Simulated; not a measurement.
# One crystal, many levels of theory: MoSSe/MoSSe (bilayer of trigonal-prismatic sheets)

Aim: the gap of MoSSe/MoSSe (bilayer of trigonal-prismatic sheets) at several levels of theory on one structure, with the time that each takes.

Calculated with an electronic-structure code; density functionals, hybrids and G0W0, plane waves, PAW.

## Step 1: The structure

The cell holds 6 atoms: 2 Mo, 2 S and 2 Se. Cell: a = 3.214 Å, b = 3.214 Å, c = 42.100 Å, α = 90.0°, β = 90.0°, γ = 120.0°. Regions: layer 1 (MoSSe), 3 atoms (1 Mo, 1 S and 1 Se); layer 2 (MoSSe), 3 atoms (1 Mo, 1 S and 1 Se). Vacuum lies along c.

The structure was relaxed with PBE-D3(BJ). The runs that relaxed it are not among those shown. The Coulomb interaction is cut off across the vacuum.

The logs state that the PAW files were generated under PBE.

## Step 2: PBE on the 9×9×1 mesh

Levels along a band path and on the mesh show where this functional puts the band edges.

This step: DFT, PBE, plane waves, PAW; PAW set soft_1.

File input.yaml:

```yaml
crystal:
  lattice:
    - [3.2141759517, 0.0, 0.0]
    - [-1.6070879759, 2.7835580264, 0.0]
    - [0.0, 0.0, 42.1]
  atoms:
    - { symbol: Mo, position: [0.3333333333, 0.6666666667, 0.4283084347] }
    - { symbol: S, position: [0.6666666667, 0.3333333333, 0.4647256237] }
    - { symbol: Se, position: [0.6666666667, 0.3333333333, 0.3877092541] }
    - { symbol: Mo, position: [0.6666666667, 0.3333333333, 0.5758482621] }
    - { symbol: S, position: [0.3333333333, 0.6666666667, 0.6122907459] }
    - { symbol: Se, position: [0.3333333333, 0.6666666667, 0.5352628189] }
  periodic: [true, true, false]
kpoints:
  mp_grid: { grid: [9, 9, 1] }
  band_path:
    path:
      - [0, 0, 0]
      - [0.5, 0, 0]
      - [0.3333333333333, 0.3333333333333, 0]
      - [0, 0, 0]
    npoints: 10
hamiltonian:
  xc: pbe
  pseudopotentials: { kind: paw, paw: { folder: soft_1 } }
scf:
  occupations: { method: fermi_dirac, width: 0.02 }
  n_extra_bands: 6
output:
  eigenvalues: true
  write_density: true
  write_potential: true
  elf: true
  volumetric_format: npy
```

Started as:

```
> dft run input.yaml --threads 4 --pin off --max-ram 17510MiB --backend cpu --events-out ev --progress --plain --runs-dir out
```

Numbers of over 12 decimals in the logs are rounded to 6 here.

What it wrote:

```text
scf.n_extra_bands = 6 over 36 filled bands (N_el = 72.0): the run solves 42 bands
Engine: dft, x86_64-unknown-linux-gnu
Pseudopotentials: kind: paw
Pseudopotential: Mo, paw, valence charge 14, recommended cutoff 420 eV (normal), soft_1/Mo.paw
Pseudopotential: S, paw, valence charge 6, recommended cutoff 420 eV (normal), soft_1/S.paw
Pseudopotential: Se, paw, valence charge 16, recommended cutoff 420 eV (normal), soft_1/Se.paw
Functional definition: PBE
  parameter kappa = 0.804
  parameter beta = 0.066725
  exchange = pbe_x(kappa = kappa, mu = beta*pi^2/3)
  correlation = pbe_c(beta = beta)
Crystal: 6 atoms, lattice volume = 376.662 Å³
Basis set: ecut = 420 eV, 7473 PW (Γ)
Bands: 42, of which v1, the nominal top of the filled ones, is band 36 counted from 1 (35 counted from 0)
Symmetry: 6 space group operations
Space group: P3m1 (ITA 156), of the structure as read, at distance tolerance 7.2e-5 Å
k-points: 12 of 81 (time reversal used)
Non-local potential: Mo, projectors of the file, l = 0: 3, l = 1: 2, l = 2: 2, l = 3: 1
Non-local potential: S, projectors of the file, l = 0: 2, l = 1: 2, l = 2: 1
Non-local potential: Se, projectors of the file, l = 0: 2, l = 1: 2, l = 2: 3, l = 3: 1
PAW form: soft (Blöchl's): semilocal exchange-correlation on the pseudo side does not see the compensation charge
PAW one-centre angular grid: Mo, 590 points (default); XC on 64 Gauss nodes
PAW one-centre angular grid: S, 110 points (default); XC on 64 Gauss nodes
PAW one-centre angular grid: Se, 590 points (default); XC on 64 Gauss nodes
Initial density: superposition of atomic densities (neutral atoms: chi_scale 0, normalization atom)
Initial wavefunctions: pseudopotential atomic-orbital guess
Functional: x = pbe(κ = 0.804, μ = 0.219515), c = pbe(β = 0.066725)
SCF iter   1: F=—  HF=-22661.420186 eV  |F-HF|=—  |Δ(HF+E_count)|=         —  Δρ=4.30e-2  dr2=1.09e1  ethr=3.10e-3  ⟨swp⟩=15.8  Hψ=3330  notcnv=0
preconditioner: auto → Resta (q_TF=auto, 2.071 Å⁻¹)  ε∞=2.9  [insulator: Δε(μ)=1.226 eV  Ē_g=8.349 eV  σ=0.020 eV  W_gap=1.00  n_scr=26 (ndim 8)  ℏωp=11.5 eV  f_vac=0.687  D(μ)=0.00/eV (n_scr^D=0)  ε∞_Penn≈2.9  vacuum switching on, ρ_ref=5.1e-3 e/Å³]
SCF iter   2: F=—  HF=-22660.088114 eV  |F-HF|=—  |Δ(HF+E_count)|=    1.33e0  Δρ=2.63e-2  dr2=8.81e0  ethr=3.10e-3  ⟨swp⟩=4.9  Hψ=1421  notcnv=0  defer=18
preconditioner: auto → LDOS  [insulator: Δε(μ)=0.080 eV  Ē_g=7.271 eV  σ=0.020 eV  W_gap=0.67  n_scr=26 (ndim 8)  ℏωp=11.5 eV  f_vac=0.688  D(μ)=1.08/eV (n_scr^D=8)  ε∞_Penn≈3.5  β→1.0]
SCF iter   3: F=—  HF=-22659.371574 eV  |F-HF|=—  |Δ(HF+E_count)|=   7.17e-1  Δρ=1.30e-2  dr2=2.93e0  ethr=3.10e-3  ⟨swp⟩=4.8  Hψ=1152  notcnv=0  defer=15
SCF iter   4: F=—  HF=-22659.105849 eV  |F-HF|=—  |Δ(HF+E_count)|=   2.66e-1  Δρ=6.45e-3  dr2=1.14e0  ethr=3.10e-3  ⟨swp⟩=4.1  Hψ=985  notcnv=0  defer=14
SCF iter   5: F=—  HF=-22658.999183 eV  |F-HF|=—  |Δ(HF+E_count)|=   1.07e-1  Δρ=2.97e-3  dr2=1.16e-1  ethr=1.58e-3  ⟨swp⟩=4.1  Hψ=936  notcnv=0  defer=15
SCF iter   6: F=—  HF=-22658.999976 eV  |F-HF|=—  |Δ(HF+E_count)|=   7.93e-4  Δρ=1.84e-3  dr2=8.82e-2  ethr=1.61e-4  ⟨swp⟩=4.2  Hψ=928  notcnv=0  defer=16
SCF iter   7: F=—  HF=-22658.992416 eV  |F-HF|=—  |Δ(HF+E_count)|=   7.56e-3  Δρ=5.18e-4  dr2=5.76e-3  ethr=1.22e-4  ⟨swp⟩=2.8  Hψ=673  notcnv=0  defer=16
SCF iter   8: F=—  HF=-22658.992528 eV  |F-HF|=—  |Δ(HF+E_count)|=   1.12e-4  Δρ=2.50e-4  dr2=2.58e-4  ethr=8.01e-6  ⟨swp⟩=3.6  Hψ=1010  notcnv=0  defer=15
SCF iter   9: F=—  HF=-22658.992601 eV  |F-HF|=—  |Δ(HF+E_count)|=   7.31e-5  Δρ=1.69e-4  dr2=3.65e-4  ethr=3.58e-7  ⟨swp⟩=3.0  Hψ=1094  notcnv=0  defer=15
SCF iter  10: F=—  HF=-22658.992584 eV  |F-HF|=—  |Δ(HF+E_count)|=   1.75e-5  Δρ=7.44e-5  dr2=8.28e-5  ethr=3.58e-7  ⟨swp⟩=2.8  Hψ=795  notcnv=0  defer=15
SCF iter  11: F=—  HF=-22658.992571 eV  |F-HF|=—  |Δ(HF+E_count)|=   1.30e-5  Δρ=1.89e-5  dr2=1.95e-6  ethr=1.15e-7  ⟨swp⟩=2.9  Hψ=813  notcnv=0  defer=15
SCF iter  12: F=—  HF=-22658.992571 eV  |F-HF|=—  |Δ(HF+E_count)|=   2.34e-7  Δρ=6.06e-6  dr2=1.32e-7  ethr=2.71e-9  ⟨swp⟩=3.7  Hψ=1065  notcnv=0  defer=15
SCF iter  13: F=—  HF=-22658.992571 eV  |F-HF|=—  |Δ(HF+E_count)|=   7.70e-8  Δρ=2.72e-6  dr2=1.63e-7  ethr=1.39e-10  ⟨swp⟩=17.0  Hψ=2051  notcnv=0
SCF iter  14: F=—  HF=-22658.992571 eV  |F-HF|=—  |Δ(HF+E_count)|=  1.86e-10  Δρ=1.93e-6  dr2=1.08e-7  ethr=1.83e-10  ⟨swp⟩=2.7  Hψ=669  notcnv=0
SCF iter  15: F=-22658.992571 eV  HF=-22658.992571 eV  |F-HF|=1.46e-8  |Δ(HF+E_count)|=   9.16e-9  Δρ=1.08e-6  dr2=1.63e-8  ethr=1.39e-10  ⟨swp⟩=2.9  Hψ=940  notcnv=0
SCF 1 converged in 15 iterations: F = -22658.992571 eV  dr2 = 1.63e-8
[...]
NSCF: frozen V_eff on 31 k-points
WARN: The output density's exchange-correlation potential varies sharply where the density is thin. Do not read a vacuum level from v_tot or v_xc, or from such a field of the output density. On a cell that repeats whose density bears no net charge and no dipole along the vacuum's axis use v_es (v_loc + v_h of the components); under efield.dipole_correction with no amplitude use v_es + v_field, which holds any externa [...]
SCF converged after 15 iterations
Free energy (F): -22658.992571 eV
Harris-Foulkes:  -22658.992571 eV  (|F-HF|=1.46e-8)
Internal energy: -22658.992571 eV  (E = F + TS)
E sigma→0 (E₀):  -22658.992571 eV
Fermi energy:    -4.709734 eV
--- Per-component energies (eV) ---
  E_band       = -2194.196051
  E_kinetic    = 1279.732116
  E_local      = -357213.883541  (includes V_loc(G=0)·N_el)
  E_nonlocal   = -343.194281
  E_hartree    = 177792.495396
  E_xc         = -702.109488
  E_vxc        = -787.895059  (∫ρ·V_xc dr)
  E_paw        = -11900.362867  (= ΣΔE_a)
  E_vpaw       = -713.942283  (= ΣTr[D̂ρ^β])
  E_aug_tail   = -0.000641  (compensation charges beyond the density's cutoff)
  E_ewald      = 168428.330734
  E_smearing   = -0.000000  (= −TS)
  E_closure    = -0.000000  (closes the sum)
  Σ components = -22658.992571   (vs F -22658.992571, Δ=0.00e0)
--- Band table (eV; the first three rows and the last of 12) ---
  k-point 0: bands = [... 32 lower, -6.4422, -6.4422, -5.7636, -5.1388, -3.0794, -3.0794, -2.7202, -2.7202, ... 2 higher]
  k-point 1: bands = [... 32 lower, -6.6693, -6.4800, -5.7595, -5.3573, -3.3961, -3.1960, -3.0531, -2.7163, ... 2 higher]
  k-point 2: bands = [... 32 lower, -6.7752, -6.7067, -6.3549, -5.8543, -3.9840, -3.4712, -3.3850, -2.8816, ... 2 higher]
  k-point 11: bands = [... 32 lower, -7.9258, -7.4354, -5.9520, -5.3112, -4.2611, -3.6187, -3.2704, -2.5695, ... 2 higher]
```

Run time: 11 s. Hardware: 4 threads of Intel Xeon Platinum 8375C at 2.90GHz (Ice Lake), shared host; peak memory 0.89 GiB.

This step gave:

```yaml
filled_bands: 36
gap: 0.8709 eV
valence_top_at: Γ
conduction_bottom_at: k = (0.167, 0.167, 0.000)
least_direct_gap: 1.050 eV
cell_height: 42.1 Å
thickness_between_outer_atoms: 9.455 Å
ionisation_potential_top_face: 5.840 eV
electron_affinity_top_face: 4.969 eV
```

Over mesh and path the gap is 0.871 eV, from k = Γ to k = (0.167, 0.167, 0.000). The least direct gap found is 1.050 eV, at k = (0.333, 0.333, 0.000). On the 9×9×1 mesh alone the same run gives 0.878 eV, so that mesh misses an edge of PBE: 0.878 − 0.871 = +0.007 eV. The program's warnings for this run: xc potential rough in thin density.

## Step 3: PBE+SOC on the 9×9×1 mesh

This run has two-component orbitals with spin-orbit coupling.

This step: DFT, PBE with spin-orbit coupling, plane waves, PAW; PAW set soft_1.

input.yaml, the sections that differ from step 2:

```yaml
kpoints:
  mp_grid: { grid: [9, 9, 1] }
  band_path:
    path:
      - [0.0, 0.0, 0.0]
      - [0.5, 0.0, 0.0]
      - [0.3333333333, 0.3333333333, 0.0]
      - [0.1666666667, 0.1666666667, 0.0]
    npoints: 1
hamiltonian:
  xc: pbe
  pseudopotentials: { kind: paw_fr, paw: { folder: soft_1 } }
scf:
  occupations: { method: fermi_dirac, width: 0.02 }
  n_extra_bands: 12
magnetization:
  noncollinear: true
  spin_orbit: true
# crystal, output: as in step 2
```

What it wrote:

```text
[...]
non-collinear run that drives no moment, with spin-orbit: no starting moment large enough to seed its density (crystal.atoms[].spin), no starting occupations that ask for one, no magnetisation constraint and no magnetic field, so the semilocal B_xc is pinned to zero
Crystal: 6 atoms, lattice volume = 376.662 Å³
Basis set: ecut = 420 eV, 7473 PW (Γ)
Bands: 84, of which v1, the nominal top of the filled ones, is band 72 counted from 1 (71 counted from 0)
Symmetry: 6 space group operations + 6 with time reversal
[...]
k-points: 12 of 81 (time reversal used)
Projection manifold: j_resolved (fully-relativistic pseudo-atomic orbitals)
[...]
SCF iter   1: F=—  HF=-22664.103948 eV  |F-HF|=—  |Δ(HF+E_count)|=         —  Δρ=4.30e-2  dr2=1.09e1  dr2_m=0.00e0 (ungated)  ethr=3.10e-3  |M|=0.00e0 ∫|m|=0.00e0 μB  |m|>n=0.0e0 m-floor=0.0e0 τ_xc=0.0e0  β_m=0.30  ⟨swp⟩=12.3  Hψ=6632  notcnv=0
[...]
site 1: m = (+0.0000, +0.0000, +0.0000) μB, |m| = 0.0000 μB  (R = 0.99 Å)
  site 2: m = (+0.0000, +0.0000, +0.0000) μB, |m| = 0.0000 μB  (R = 1.04 Å)
  site 3: m = (+0.0000, +0.0000, +0.0000) μB, |m| = 0.0000 μB  (R = 0.99 Å)
  site 4: m = (+0.0000, +0.0000, +0.0000) μB, |m| = 0.0000 μB  (R = 0.99 Å)
  site 5: m = (+0.0000, +0.0000, +0.0000) μB, |m| = 0.0000 μB  (R = 1.04 Å)
Free energy (F): -22661.668619 eV
[...]
Internal energy: -22661.668619 eV  (E = F + TS)
E sigma→0 (E₀):  -22661.668619 eV
Fermi energy:    -4.705219 eV
[...]
--- Band table (eV; the first three rows and the last of 12) ---
  k-point 0: bands = [... 68 lower, -5.7596, -5.7596, -5.1286, -5.1286, -3.1286, -3.1286, -3.0432, -3.0432, ... 8 higher]
  k-point 1: bands = [... 68 lower, -5.7583, -5.7573, -5.3492, -5.3463, -3.4171, -3.4043, -3.2021, -3.1880, ... 8 higher]
  k-point 2: bands = [... 68 lower, -6.3501, -6.3384, -5.8571, -5.8401, -3.9970, -3.9660, -3.4793, -3.4720, ... 8 higher]
  k-point 11: bands = [... 68 lower, -6.0309, -5.8666, -5.3877, -5.2251, -4.2680, -4.2549, -3.6241, -3.6131, ... 8 higher]
[key lines of the parts left out:]
SCF converged after 14 iterations
Magnetization: |M| = 0.0000 μB,  M = (+0.0000, +0.0000, +0.0000) μB
```

Elapsed: 51 s, on 4 threads; peak memory 2.6 GiB; 3.3 min of CPU time.

This step gave:

```yaml
gap: 0.8547 eV
valence_top_at: Γ
conduction_bottom_at: k = (0.167, 0.167, 0.000)
least_direct_gap: 0.9571 eV
cell_height: 42.1 Å
thickness_between_outer_atoms: 9.455 Å
ionisation_potential_top_face: 5.832 eV
electron_affinity_top_face: 4.977 eV
```

Over mesh and listed points the gap is 0.855 eV, from k = Γ to k = (0.167, 0.167, 0.000). The least direct gap found is 0.957 eV, at k = (0.333, 0.333, 0.000). On the 9×9×1 mesh alone the same run gives 0.861 eV, so that mesh misses an edge of PBE+SOC: 0.861 − 0.855 = +0.006 eV. PBE+SOC against PBE: 0.855 − 0.871 = −0.016 eV, with the same mesh, set of files (read in its fully relativistic form for the spin-orbit run) and cutoff, and both edges at the same k points. The spin-orbit run sees mesh and listed points alone, so its gap is an upper bound: the coupling can move an edge off these points, the more so as this crystal has no centre of inversion, and the change over the zone, its sign included where it is small, is not known. The program's warnings for this run: xc potential rough in thin density.

## Step 4: HSE06 on the 6×6×1 mesh

HSE06 mixes in a quarter of exact exchange at short range.

This step: DFT, HSE06, plane waves, PAW; PAW set soft_1.

Edit input.yaml of step 3 so:

```diff
@@ -14,3 +14,3 @@
 kpoints:
-  mp_grid: { grid: [9, 9, 1] }
+  mp_grid: { grid: [6, 6, 1] }
   band_path:
@@ -23,15 +23,8 @@
 hamiltonian:
-  xc: pbe
-  pseudopotentials: { kind: paw_fr, paw: { folder: soft_1 } }
+  xc: hse06
+  pseudopotentials: { kind: paw, paw: { folder: soft_1 } }
 scf:
-  occupations: { method: fermi_dirac, width: 0.02 }
-  n_extra_bands: 12
-magnetization:
-  noncollinear: true
-  spin_orbit: true
+  occupations: { method: fixed }
+  n_extra_bands: 6
 output:
   eigenvalues: true
-  write_density: true
-  write_potential: true
-  elf: true
-  volumetric_format: npy
```

What it wrote:

```text
[...]
davidson cushion auto → on  (no smearing: the cushion is to keep the highest requested band from converging to the state above it; pin scf.eigensolver.cushion to override)
Crystal: 6 atoms, lattice volume = 376.662 Å³
Basis set: ecut = 420 eV, 7473 PW (Γ)
Bands: 42, of which v1, the nominal top of the filled ones, is band 36 counted from 1 (35 counted from 0)
Symmetry: 6 space group operations
[...]
k-points: 7 of 36 (time reversal used)
[...]
k-point 0: bands = [... 32 lower, -6.9790, -6.9790, -6.2744, -5.5591, -2.8245, -2.8245, -2.4740, -2.4740, ... 2 higher]
  k-point 1: bands = [... 32 lower, -7.4210, -7.1466, -6.5378, -6.0697, -3.6013, -3.0761, -3.0584, -2.6405, ... 2 higher]
  k-point 2: bands = [... 32 lower, -7.6470, -7.4272, -6.9319, -6.7947, -3.7220, -3.6065, -2.9455, -2.8846, ... 2 higher]
  k-point 6: bands = [... 32 lower, -8.7250, -8.1956, -6.4047, -5.6898, -4.2419, -3.5251, -3.0189, -2.2678, ... 2 higher]
  the weakly bound empty levels are not read free of the cell's end (exact_exchange)
[key lines of the parts left out:]
Free energy (F): -22666.956718 eV
Fermi energy:    -5.559075 eV
```

Wall time 2.8 min (4 threads); peak memory 5.9 GiB; 10 min of CPU time.

Numbers from this step:

* gap: 1.317 eV
* valence top at: Γ
* conduction bottom at: K
* least direct gap: 1.448 eV
* ionisation potential (top face): 6.311 eV
* electron affinity (top face): 4.993 eV
* exact-exchange fraction: 0.25

Over mesh and listed points the gap is 1.317 eV, from k = Γ to k = (0.333, 0.333, 0.000). The least direct gap found is 1.448 eV, at k = (0.333, 0.333, 0.000). HSE06 against PBE: 1.317 − 0.871 = +0.446 eV. The runs also differ in mesh (9×9×1 and 6×6×1), and the conduction bottom lies at another k point, so how much of this comes from the functional alone is not known. The program's warnings for this run: metallic iterate.

(Continued in part 2 of 2.)

[Paths, hosts, dates, memory and timing lines, banners, echoed tables and standing remarks are left out of the program output.]

[Logs are printed without paths, hosts, clocks, repeated set-up lines and the standing remarks that a program may print on its own settings, such as how far it seeks lower states.]

[Runs of the session that timed out or met a known fault of the program may be left out.]

[Cells called generated may have been cut or substituted from an entry of the Crystallography Open Database or the Materials Project.]

[Hosts, paths, dates, database ids (printed as entryN), source tags and the programs' standing remarks are cut or masked in the printed files.]
